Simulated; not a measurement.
System: Hf2CO2/Hf2CO2 (MXene multilayer).

The cell holds 10 atoms: 2 C, 4 Hf and 4 O. Its edges and angles: a = 3.298 Å, b = 3.298 Å, c = 44.800 Å, α = 90.0°, β = 90.0°, γ = 120.0°. Regions: layer 1 (Hf2CO2), 5 atoms (1 C, 2 Hf and 2 O); layer 2 (Hf2CO2), 5 atoms (1 C, 2 Hf and 2 O). Vacuum lies along c.

```xyz
10
Lattice="3.2976 0.0000 0.0000 -1.6488 2.8558 0.0000 0.0000 0.0000 44.8000" Properties=species:S:1:pos:R:3
C     0.0000    0.0000   19.2984
Hf    0.0000    1.9039   20.6708
Hf    1.6488    0.9519   17.9286
O     1.6488    0.9519   21.5411
O     0.0000    1.9039   17.0084
C     0.0000    0.0000   25.5016
Hf    0.0000    1.9039   26.8714
Hf    1.6488    0.9519   24.1292
O     1.6488    0.9519   27.7916
O     0.0000    1.9039   23.2589
```

The structure was relaxed with PBE-D3(BJ). At the settings of the band run the largest force is still 0.10 eV/Å. The runs that relaxed it are not among those shown. Spin-orbit coupling is left out unless a run names it. PAW set soft_2, made with PBE.

Gaps computed with an electronic-structure code without a self-energy: PBE 0.77 eV, PBE+SOC 0.73 eV and HSE06 1.54 eV.

Estimate the G0W0@PBE gap with 6×6×1 mesh, 289 empty bands, screening to 45 eV, default PAW files.

About 1.35 eV: on its mesh the run moves the gap from 0.77 eV by +0.58 eV. Among the scalar-relativistic levels given, HSE06 is nearest (+0.19 eV). Spin-orbit coupling is not in that value; its −0.04 eV at the PBE level would bring it to about 1.31 eV. Bands and cutoff are finite, so the gap is not at the basis limit. The miss can reach some tenths of an eV and take either sign; the mesh is an error of its own. The mesh in the plane is coarse for a sheet; gap and any exciton binding can still move on denser ones. The many-body steps are scalar-relativistic: spin-orbit coupling is not in them.

Measured cost of this study's runs, whether or not they are used above (Hf2CO2, cutoff 420 eV), all on 4 threads of Arm Neoverse V2, shared host:

| run | level | atoms | k-mesh | empty bands | screening cutoff | frequencies | wall time |
| --- | --- | --- | --- | --- | --- | --- | --- |
| cell relaxation | PBE-D3(BJ) | 5 | 9×9×1 | – | – | – | 16 s |
| SCF and bands | PBE | 5 | 6×6×1 | – | – | – | 3.7 s |
| G0W0 | PBE | 5 | 6×6×1 | 205 | 45 eV | contour deformation | 38 s |
| SCF and bands | HSE06 | 5 | 6×6×1 | – | – | – | 57 s |
| SCF and bands | PBE, spin-orbit | 5 | 6×6×1 | – | – | – | 16 s |
| G0W0 | PBE | 5 | 6×6×1 | 84 | 25 eV | contour deformation | 17 s |
| cell relaxation | PBE-D3(BJ) | 10 | 9×9×1 | – | – | – | 2.2 min |
| SCF and bands | PBE | 10 | 6×6×1 | – | – | – | 11 s |
| SCF | PBE | 10 | 12×12×1 | – | – | – | 20 s |
| G0W0 | PBE | 10 | 6×6×1 | 289 | 45 eV | contour deformation | 2.8 min |
| SCF and bands | HSE06 | 10 | 6×6×1 | – | – | – | 2.7 min |
| SCF and bands | PBE, spin-orbit | 10 | 6×6×1 | – | – | – | 63 s |
| G0W0 | PBE | 10 | 6×6×1 | 119 | 25 eV | contour deformation | 75 s |

[Paths, hosts, dates, memory and timing lines, banners, echoed tables and standing remarks are left out of the program output.]

[Logs are printed without paths, hosts, clocks, repeated set-up lines and the standing remarks that a program may print on its own settings, such as how far it seeks lower states.]

[Runs of the session that timed out or met a known fault of the program may be left out.]

[Cells called generated may have been cut or substituted from an entry of the Crystallography Open Database or the Materials Project.]

[Hosts, paths, dates, database ids (printed as entryN), source tags and the programs' standing remarks are cut or masked in the printed files.]
